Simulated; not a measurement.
# Mo2CCl2 MXene bilayer, AA: dipole of the cell against applied field, fitted and tested on a withheld row

System: Mo2CCl2 MXene bilayer, AA, 4 Cl, 4 Mo and 2 C in the cell. Cell as run: a = 3.332, b = 3.332, c = 31.818 Å, angles 90.0, 90.0, 120.0°, 10 atoms. From the study “Mo2CCl2 MXene bilayer (AA) in a perpendicular field”.

Method: plane-wave DFT, PBE-D3(BJ), built-in PAW; response to a field along the normal, atoms held. The program's warnings: xc potential rough in thin density. There is no gap over 0.03 eV, with or without the field. The main runs have no spin polarisation; a magnetic state could lie lower and would change these results. Spin-orbit coupling is left out, which matters for the bands of elements this heavy.

The table, with one value held back:

| applied field (V/Å) | dipole of the cell (e·Å) |
| --- | --- |
| -0.05 | -0.0406 |
| 0 | 0.0000 |
| 0.05 | ? |
| 0.1 | 0.0811 |
| 0.2 | 0.1623 |
| 0.3 | 0.2434 |

Q: Choose a law, fit it, and give the withheld dipole of the cell (applied field = 0.05 V/Å).

**Law.** In a weak field the induced dipole is proportional to the field, so the points should lie on a straight line whose intercept is the permanent dipole. In symbols, p = c0 + c1 F, with dipole of the cell in e·Å.

**Fit.** Least squares on 5 rows: the means are 0.11 for F and 0.08924 for the value; the sums about the means are Sxx = 0.082 and Sxy = 0.066538. So c1 = Sxy/Sxx = 0.811439 and c0 = 0.08924 − c1 × 0.11 = -1.8293e-5.

| applied field (V/Å) | computed | fit | computed − fit |
| --- | --- | --- | --- |
| -0.05 | -0.0406 | -0.04059 | -0.00001 |
| 0 | 0.0000 | -0.00002 | 0.00002 |
| 0.1 | 0.0811 | 0.08113 | -0.00003 |
| 0.2 | 0.1623 | 0.16227 | 0.00003 |
| 0.3 | 0.2434 | 0.24341 | -0.00001 |

The slope, 0.811 e Å²/V, is the response of the cell; times 14.40 eV Å it is a polarisability volume α of 11.7 Å³. Over the cell's area of 9.612 Å², 4πα/A = 15.3 Å, which in a slab model is d (1 − 1/ε).

**Prediction.** At applied field = 0.05 V/Å the law predicts 0.04055 e·Å. The computed value is 0.0406 e·Å, within one unit of its last digit of the prediction. The row lies between fitted rows, so this is an interpolation. The miss is of the size of the rounding of the printed values.

Measured cost of this study's runs, whether or not they are used above (PBE-D3(BJ), Mo2CCl2, 10 atoms, k-mesh 18×18×1, cutoff 420 eV), all on 4 threads of Intel Xeon 6975P-C (Granite Rapids), shared host:

| run | runs | wall time |
| --- | --- | --- |
| SCF, bands and DOS | 2 | 31 to 33 s each |
| SCF and bands | 4 | 18 to 23 s each |

[Hosts, paths, dates, database ids (printed as entryN), source tags and the programs' standing remarks are cut or masked in the printed files.]

[Maps of the electrostatic potential energy from the program leave out the sawtooth potential of an applied field or a dipole correction, so their vacuum need not be flat; planar profiles and work functions include it.]
